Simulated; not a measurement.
# GeSe2 monolayer (2H) under uniaxial strain along the armchair direction, normal to a, with the width clamped, part 2 of 3

Wanted: the shifts of the zone-centre modes of GeSe2 monolayer (2H) with strain.

DFT PBE, scalar-relativistic, plane waves, PAW; PAW set soft_1.

So far: The structure; Relaxation.

**3. Tight relaxation**

Phonons need small forces and stress, so the relaxation is finished with tight tolerances on 15×15×1 k points.

input.yaml reads:

```yaml
crystal:
  lattice:
    - [3.5329731923, 0.0, 0.0]
    - [-1.7664865961, 3.0596445354, 0.0]
    - [0.0, 0.0, 30.46]
  atoms:
    - { symbol: Ge, position: [0.3333333333, 0.6666666667, 0.3282994091] }
    - { symbol: Se, position: [0.6666666667, 0.3333333333, 0.3836711088] }
    - { symbol: Se, position: [0.6666666667, 0.3333333333, 0.2729277093] }
  periodic: [true, true, false]
kpoints:
  mp_grid: { grid: [15, 15, 1] }
hamiltonian:
  xc: pbe
  pseudopotentials: { kind: paw, paw: { folder: soft_1 } }
scf:
  occupations: { method: methfessel_paxton, width: 0.2 }
output:
  forces: true
  stress: true
  eigenvalues: true
relax:
  adjacent_minimum: "off"
  f_tol: 0.001
  max_steps: 60
  cell: { stress_2d_tol: 0.002 }
```

Run with:

```sh
$ dft run input.yaml --threads 4 --pin off --max-ram 16384MiB --backend cpu --events-out ev --progress --plain --runs-dir out
```

Numbers of over 12 decimals in the logs are rounded to 6 here.

The log of the run:

```text
[...]
Crystal: 3 atoms, lattice volume = 329.262 Å³
Basis set: ecut = 420 eV, 6371 PW (Γ), exchange–correlation on 48×48×432 points (8 copies of the dense FFT grid, shifted against one another)
Bands: 28, of which v1, the nominal top of the filled ones, is band 23 counted from 1 (22 counted from 0)
Symmetry: 12 space group operations
[...]
° read free of the cell's end (the report's vacuum.weakly_bound_levels)
--- Relaxed structure (5 steps of the walk, 4 accepted, 1 SCFs on fresh bases) ---
[...]
cell:  # Å, volume = 329.4779 Å³
    - [3.534133, -2.8877031625132568e-11, 0]
    - [-1.767066, 3.060649, 0]
    - [0, 0, 30.46]
  atoms:
    - { symbol: Ge, position: [0.333333, 0.666667, 0.328299] }
    - { symbol: Se, position: [0.666667, 0.333333, 0.383638] }
    - { symbol: Se, position: [0.666667, 0.333333, 0.272961] }
[key lines of the parts left out:]
SCF converged after 8 iterations
Free energy (F): -15232.675111 eV
Fermi energy:    -5.567642 eV
P = ½ c Tr σ = 0.0003 N/m
```

Elapsed: 42 s, on 4 threads of Arm Neoverse V1, shared host; peak memory 0.72 GiB.

Little changed from the start: no atom moved by 0.005 Å and no cell edge by 0.1 %.

Numbers from this step:

```yaml
area_per_atom: 3.606 Å²
```

The largest force component left is 0.0022 meV/Å, within the tolerances set.

**4. Modes at rest**

The force constants come from the linear response of the density to a displacement.

The modes at rest are the reference of the series.

input.yaml, the sections that differ from step 3:

```yaml
crystal:
  lattice:
    - [3.5341328992, 0.0, 0.0]
    - [-1.7670664496, 3.0606488711, 0.0]
    - [0.0, 0.0, 30.46]
  atoms:
    - { symbol: Ge, position: [0.3333333333, 0.6666666667, 0.3282994091] }
    - { symbol: Se, position: [0.6666666667, 0.3333333333, 0.3836375169] }
    - { symbol: Se, position: [0.6666666667, 0.3333333333, 0.2729613012] }
  periodic: [true, true, false]
output:
  eigenvalues: true
phonons:
  method: dfpt
# kpoints, hamiltonian, scf: as in step 3
# relax: removed
```

The log of the run:

```text
Warning: crystal.symmetry: narrowed to the stabiliser of the run's FFT grids — unitary ops 12 → 6. A phonons.method: dfpt run fills in the rows of the dynamical matrix that it does not solve by its symmetry operations, which is exact only for operations that map its FFT grids onto themselves: filled in by any other, the frequencies could depend on the order in which like atoms are typed, or, by more than the grids' own error, on where the crystal sits among the grids' points. Excluded: 6 operations. The run can therefore solve more perturbations, solve them on more k-points, or both, and cost more. [rest of the remark cut]
[...]
Crystal: 3 atoms, lattice volume = 329.478 Å³
Basis set: ecut = 420 eV, 6371 PW (Γ), exchange–correlation on 48×48×432 points (8 copies of the dense FFT grid, shifted against one another)
Bands: 28, of which v1, the nominal top of the filled ones, is band 23 counted from 1 (22 counted from 0)
Symmetry: 12 space group operations
k-points: 64 of 225 (irreducible under 2 space group operations, time reversal used)
[...]
SCF iter  11: F=-15232.675111 eV  HF=-15232.675111 eV  |F-HF|=4.18e-11  |Δ(HF+E_count)|=   1.01e-9  S|Δr|=    0.00e0  Δρ=1.07e-8  dr2=4.74e-13  ethr=1.00e-12  ⟨swp⟩=14.1  Hψ=11927  notcnv=0
SCF 1 converged in 11 iterations: F = -15232.675111 eV  dr2 = 4.74e-13
[...]
DFPT response loops at Γ: preconditioner auto → none (partly filled bands, converged f_vac=0.765); β = 0.50; Broyden in place of MSR1
SCF converged after 11 iterations
[...]
Free energy (F): -15232.675111 eV
[...]
Internal energy: -15232.681333 eV  (E = F + TS)
E sigma→0 (E₀):  -15232.676666 eV
Entropy (-TS):   0.006223 eV (2.074 meV/atom)
Fermi energy:    -5.567642 eV
Step filling:    the computed levels leave a gap of 0.0000 eV = 0.0 smearing widths at the electron count; against every level under it full and every level over it empty, smearing changes F+E_penalty+E_count by +4.277 meV and its σ→0 estimate by +2.722 meV
[...]
--- Band table (eV; the first three rows and the last of 64) ---
  k-point 0: bands = [... 19 lower, -6.0198, -6.0198, -5.0134, -5.0134, -4.9267, -1.6087 (-1.6087°), -1.6087 (-1.6087°), -1.4737, ... 1 higher]
  k-point 1: bands = [... 19 lower, -6.6623, -6.1364, -5.3908, -5.0722, -4.5005, -1.7981 (-1.7981°), -1.4914 (-1.4914°), -1.1929, ... 1 higher]
  k-point 2: bands = [... 19 lower, -7.6868, -6.4304, -6.1903, -5.2308, -4.1774, -2.1051, -1.2215 (-1.2215°), -0.7048, ... 1 higher]
  k-point 63: bands = [... 19 lower, -9.5685, -9.2153, -7.2638, -6.2319, -5.0386, -2.5965, -0.7712, -0.3601, ... 1 higher]
  ° read free of the cell's end (the report's vacuum.weakly_bound_levels)
--- Phonons (Γ-DFPT): 6 representative perturbations + reference, on 64 of 225 k-points (Σ response iterations 22) ---
  ASR residual: 5.939e-5 → 0.000e0 eV/Å²; symmetrization residual: 2.813e-5 eV/Å²
  The last average, over the group as it would stand without the narrowing to the FFT grids, took up to 4.019e-5 eV/Å² of the zone centre's force constants
  ASR residual per site (eV/Å²): 2.63e-5 5.94e-5 4.98e-5
  Γ frequencies (cm⁻¹): -87.90 -87.90 0.00 0.00 0.00 132.05 132.05 172.12 181.13
  non-analytic LO–TO correction: not included (Born effective charges unavailable; polar crystals: no LO–TO splitting at Γ)
```

Wall time 1.8 min (4 threads); peak memory 2.1 GiB.

Reading the cycles: dr2 is the Hartree energy of the density residual (eV), the measure of convergence; HF is the Harris–Foulkes estimate of the energy, which meets the free energy F at convergence.

This step gave:

```
sum-rule residual before enforcement                    : 5.94e-5 eV/Å²
point group                                             : -6m2
highest optical mode at the zone centre (no LO-TO term) : 181.1 cm⁻¹
lowest optical zone-centre mode                         : -87.9 cm⁻¹
```

Patterns of degenerate modes are one choice out of their space. The modes at Γ (shares of kinetic energy by element, %) (negative means imaginary):

```
mode  frequency (cm⁻¹)  symmetry  Ge %  Se %
   1             -87.9       E''     0   100
   2             -87.9       E''     0   100
   3               0.0  acoustic    31    69
   4               0.0  acoustic    32    68
   5               0.0  acoustic    32    68
   6             132.1        E'    68    32
   7             132.1        E'    68    32
   8             172.1      A2''    68    32
   9             181.1       A1'     0   100
```

Displacements in mode 2 (-87.9 cm⁻¹), the largest set to 1:
```
Ge1  0.00  0.00  0.00
Se2  0.60  1.00  0.00
Se3 -0.60 -1.00  0.00
```

Displacements in mode 9 (181.1 cm⁻¹), the largest set to 1:
```
Ge1  0.00  0.00  0.00
Se2  0.00  0.00  1.00
Se3  0.00  0.00 -1.00
```

Before it was imposed, the acoustic sum rule was missed by 5.9e-5 eV/Å². Small misses are needed for a sound result but don't prove that mesh and cutoff are converged. The lowest optical mode is imaginary, 87.9i cm⁻¹, so the energy falls along it.

**5. A member of the series: uniaxial strain of +5 % along the armchair direction, normal to a, with the width clamped**

The cell takes a uniaxial strain of +5 % along the armchair direction, normal to a, with the width clamped. The cell is held, and the atoms relax in it.

input.yaml, the sections that differ from step 4:

```yaml
crystal:
  lattice:
    - [3.5341328992, 0.0, 0.0]
    - [-1.7670664496, 3.2136813146, 0.0]
    - [0.0, 0.0, 30.46]
  atoms:
    - { symbol: Ge, position: [0.3333171166, 0.6666342333, 0.3282994091] }
    - { symbol: Se, position: [0.666674775, 0.33334955, 0.3833006299] }
    - { symbol: Se, position: [0.666674775, 0.33334955, 0.2732981883] }
  periodic: [true, true, false]
output:
  forces: true
  stress: true
  eigenvalues: true
relax:
  adjacent_minimum: "off"
  f_tol: 0.001
  max_steps: 60
# kpoints, hamiltonian, scf: as in step 4
# phonons: removed
```

The log of the run:

```text
[...]
--- Relaxed structure (4 steps of the walk, 3 accepted, 0 SCFs on fresh bases) ---
  F+E_penalty+E_count = -15232.62513940 eV   max|allowed force component| = 1.626e-4 eV/Å
  cell:  # Å, volume = 345.9518 Å³
    - [3.5341328992, 0.0, 0.0]
    - [-1.7670664496, 3.2136813146, 0.0]
    - [0.0, 0.0, 30.46]
  atoms:
    - { symbol: Ge, position: [0.333001, 0.666002, 0.3282994091] }
    - { symbol: Se, position: [0.666833, 0.333666, 0.383246] }
    - { symbol: Se, position: [0.666833, 0.333666, 0.273353] }
[key lines of the parts left out:]
SCF converged after 4 iterations
Free energy (F): -15232.625139 eV
Fermi energy:    -5.730864 eV
P = ½ c Tr σ = -1.9021 N/m
```

Elapsed: 62 s, on 4 threads; peak memory 0.96 GiB.

Hardly anything moved in the relaxation; the energy changed by under 0.2 meV an atom.

This step gave:

| Quantity | Value |
| --- | --- |
| area per atom | 3.786 Å² |

The largest force component left is 0.16 meV/Å.

**6. Modes of this member: uniaxial strain of +5 % along the armchair direction, normal to a, with the width clamped**

The zone-centre modes follow for uniaxial strain of +5 % along the armchair direction, normal to a, with the width clamped.

input.yaml, the sections that differ from step 5:

```yaml
crystal:
  lattice:
    - [3.5341328992, 0.0, 0.0]
    - [-1.7670664496, 3.2136813146, 0.0]
    - [0.0, 0.0, 30.46]
  atoms:
    - { symbol: Ge, position: [0.3330010208, 0.6660020416, 0.3282994091] }
    - { symbol: Se, position: [0.6668328229, 0.3336656458, 0.3832457306] }
    - { symbol: Se, position: [0.6668328229, 0.3336656458, 0.2733530876] }
  periodic: [true, true, false]
output:
  eigenvalues: true
phonons:
  method: dfpt
# kpoints, hamiltonian, scf: as in step 5
# relax: removed
```

The log of the run:

```text
[...]
Crystal: 3 atoms, lattice volume = 345.952 Å³
Basis set: ecut = 420 eV, 6719 PW (Γ), exchange–correlation on 60×60×432 points (8 copies of the dense FFT grid, shifted against one another)
Bands: 28, of which v1, the nominal top of the filled ones, is band 23 counted from 1 (22 counted from 0)
Symmetry: 4 space group operations
k-points: 64 of 225 (irreducible under 2 space group operations, time reversal used)
[...]
SCF iter  11: F=-15232.625139 eV  HF=-15232.625139 eV  |F-HF|=2.55e-11  |Δ(HF+E_count)|=  7.79e-10  S|Δr|=    0.00e0  Δρ=2.26e-8  dr2=1.93e-12  ethr=1.00e-12  ⟨swp⟩=13.0  Hψ=11518  notcnv=0
SCF 1 converged in 11 iterations: F = -15232.625139 eV  dr2 = 1.93e-12
[...]
SCF converged after 11 iterations
[...]
Free energy (F): -15232.625139 eV
[...]
Internal energy: -15232.631986 eV  (E = F + TS)
E sigma→0 (E₀):  -15232.626851 eV
Entropy (-TS):   0.006847 eV (2.282 meV/atom)
Fermi energy:    -5.730873 eV
[...]
--- Band table (eV; the first three rows and the last of 64) ---
  k-point 0: bands = [... 19 lower, -6.4636, -6.1907, -5.4240, -5.3535, -5.1562, -2.1860, -1.8940 (-1.8940°), -1.7190, ... 1 higher]
  k-point 1: bands = [... 19 lower, -7.0635, -6.2792, -5.7498, -5.1988, -4.9033, -2.2996, -1.6214 (-1.6214°), -1.6111, ... 1 higher]
  k-point 2: bands = [... 19 lower, -7.6178, -6.5074, -6.4147, -5.3151, -4.4946, -2.4758, -1.3834 (-1.3834°), -1.0814, ... 1 higher]
  k-point 63: bands = [... 19 lower, -9.5640, -9.1824, -7.2183, -6.1384, -5.2594, -2.6681, -1.3327, -0.8037, ... 1 higher]
  ° read free of the cell's end (the report's vacuum.weakly_bound_levels)
[...]
ASR residual: 6.561e-5 → 0.000e0 eV/Å²; symmetrization residual: 8.612e-6 eV/Å²
[...]
ASR residual per site (eV/Å²): 3.98e-5 3.47e-5 6.56e-5
  Γ frequencies (cm⁻¹): -106.93 -102.32 0.00 0.00 0.00 109.18 125.69 169.91 184.60
[...]
```

It took 2.7 min on 4 threads; peak memory 2.3 GiB.

This step gave:

```yaml
sum_rule_residual_before_enforcement: 6.56e-5 eV/Å²
point_group: mm2
highest_optical_mode_at_the_zone_centre_no_lo_to_term: 184.6 cm⁻¹
lowest_optical_zone_centre_mode: -106.9 cm⁻¹
```

Patterns of degenerate modes are one choice out of their space. Modes at Γ, with each element's share of the kinetic energy (negative means imaginary):

```
mode  frequency (cm⁻¹)  symmetry  Ge %  Se %
   1            -106.9        B1     0   100
   2            -102.3        A2     0   100
   3               0.0  acoustic    31    69
   4               0.0  acoustic    31    69
   5               0.0  acoustic    31    69
   6             109.2        A1    68    32
   7             125.7        B2    68    32
   8             169.9        B1    68    32
   9             184.6        A1     0   100
```

Displacements in mode 1 (-106.9 cm⁻¹), the largest set to 1:
```
Ge1  0.00  0.00  0.03
Se2  0.00 -1.00 -0.01
Se3  0.00  1.00 -0.01
```

Displacements in mode 9 (184.6 cm⁻¹), the largest set to 1:
```
Ge1  0.00 -0.10  0.00
Se2  0.00  0.05 -1.00
Se3  0.00  0.05  1.00
```

The lowest optical mode is imaginary, 106.9i cm⁻¹, so the energy falls along it, and the highest lies at 184.6 cm⁻¹.

**7. A member of the series: uniaxial strain of -3 % along the armchair direction, normal to a, with the width clamped**

The cell takes a uniaxial strain of -3 % along the armchair direction, normal to a, with the width clamped. The cell is held, and the atoms relax in it.

input.yaml, the sections that differ from step 6:

```yaml
crystal:
  lattice:
    - [3.5341328992, 0.0, 0.0]
    - [-1.7670664496, 2.968829405, 0.0]
    - [0.0, 0.0, 30.46]
  atoms:
    - { symbol: Ge, position: [0.3328182116, 0.6656364232, 0.3282994091] }
    - { symbol: Se, position: [0.6669242275, 0.3338484551, 0.3839118569] }
    - { symbol: Se, position: [0.6669242275, 0.3338484551, 0.2726869613] }
  periodic: [true, true, false]
output:
  forces: true
  stress: true
  eigenvalues: true
relax:
  adjacent_minimum: "off"
  f_tol: 0.001
  max_steps: 60
# kpoints, hamiltonian, scf: as in step 6
# phonons: removed
```

The log of the run:

```text
[...]
Crystal: 3 atoms, lattice volume = 319.594 Å³
Basis set: ecut = 420 eV, 6225 PW (Γ), exchange–correlation on 48×48×432 points (8 copies of the dense FFT grid, shifted against one another)
Bands: 28, of which v1, the nominal top of the filled ones, is band 23 counted from 1 (22 counted from 0)
Symmetry: 4 space group operations
[...]
--- Relaxed structure (5 steps of the walk, 5 accepted, 0 SCFs on fresh bases) ---
  F+E_penalty+E_count = -15232.65482713 eV   max|allowed force component| = 8.502e-6 eV/Å
  cell:  # Å, volume = 319.5936 Å³
    - [3.5341328992, 0.0, 0.0]
    - [-1.7670664496, 2.968829405, 0.0]
    - [0.0, 0.0, 30.46]
  atoms:
    - { symbol: Ge, position: [0.332435, 0.664869, 0.328299] }
    - { symbol: Se, position: [0.667116, 0.334232, 0.384091] }
    - { symbol: Se, position: [0.667116, 0.334232, 0.272508] }
[key lines of the parts left out:]
SCF converged after 4 iterations
Free energy (F): -15232.654827 eV
Fermi energy:    -5.500721 eV
P = ½ c Tr σ = 1.3178 N/m
```

Wall time 64 s (4 threads); peak memory 0.91 GiB; 4.2 min of CPU time.

Relaxation path:

```
step  energy less that of the first step (eV)  largest force component (eV/Å)
   1                                   0.0000                          0.0484
   2                                  -0.0001                          0.0416
   3                                  -0.0003                          0.0070
   4                                  -0.0003                          0.0040
   5                                  -0.0003                          0.0000
```

Forces are held to the 4 operations that the run works with; a distortion that breaks them can't arise in this run.

Final coordinates:

```xyz
3
Lattice="3.5341 0.0000 0.0000 -1.7671 2.9688 0.0000 0.0000 0.0000 30.4600" Properties=species:S:1:pos:R:3
Ge    0.0000    1.9739   10.0000
Se    1.7671    0.9923   11.6994
Se    1.7671    0.9923    8.3006
```

This step gave:

* area per atom: 3.497 Å²

The largest force component left is 0.0085 meV/Å.

**8. Modes of this member: uniaxial strain of -3 % along the armchair direction, normal to a, with the width clamped**

The zone-centre modes follow for uniaxial strain of -3 % along the armchair direction, normal to a, with the width clamped.

input.yaml, the sections that differ from step 7:

```yaml
crystal:
  lattice:
    - [3.5341328992, 0.0, 0.0]
    - [-1.7670664496, 2.968829405, 0.0]
    - [0.0, 0.0, 30.46]
  atoms:
    - { symbol: Ge, position: [0.3324347157, 0.6648694315, 0.3282994091] }
    - { symbol: Se, position: [0.6671159755, 0.334231951, 0.384090864] }
    - { symbol: Se, position: [0.6671159755, 0.334231951, 0.2725079542] }
  periodic: [true, true, false]
output:
  eigenvalues: true
phonons:
  method: dfpt
# kpoints, hamiltonian, scf: as in step 7
# relax: removed
```

The log of the run:

```text
[...]
Crystal: 3 atoms, lattice volume = 319.594 Å³
Basis set: ecut = 420 eV, 6225 PW (Γ), exchange–correlation on 48×48×432 points (8 copies of the dense FFT grid, shifted against one another)
Bands: 28, of which v1, the nominal top of the filled ones, is band 23 counted from 1 (22 counted from 0)
Symmetry: 4 space group operations
[...]
k-point 63: bands = [... 19 lower, -9.5623, -9.1850, -7.2754, -6.3043, -4.9444, -2.5656, -0.4823, -0.1324, ... 1 higher]
  ° read free of the cell's end (the report's vacuum.weakly_bound_levels)
[...]
ASR residual: 5.113e-5 → 0.000e0 eV/Å²; symmetrization residual: 1.591e-5 eV/Å²
[...]
ASR residual per site (eV/Å²): 3.50e-5 5.11e-5 5.09e-5
  Γ frequencies (cm⁻¹): -76.20 -72.12 0.00 0.00 0.00 132.88 139.96 164.31 172.18
[...]
[key lines of the parts left out:]
SCF converged after 11 iterations
Free energy (F): -15232.654827 eV
Fermi energy:    -5.500719 eV
```

Run time: 2.3 min. Hardware: 4 threads; peak memory 2.1 GiB.

This step gave:

| Item | Value |
| --- | --- |
| sum-rule residual before enforcement | 5.11e-5 eV/Å² |
| highest optical mode at the zone centre (no LO-TO term) | 172.2 cm⁻¹ |
| lowest optical zone-centre mode | -76.2 cm⁻¹ |

(Continued in part 3 of 3.)

[Logs are printed without paths, hosts, clocks, repeated set-up lines and the standing remarks that a program may print on its own settings, such as how far it seeks lower states.]

[Hosts, paths, dates, database ids (printed as entryN), source tags and the programs' standing remarks are cut or masked in the printed files.]
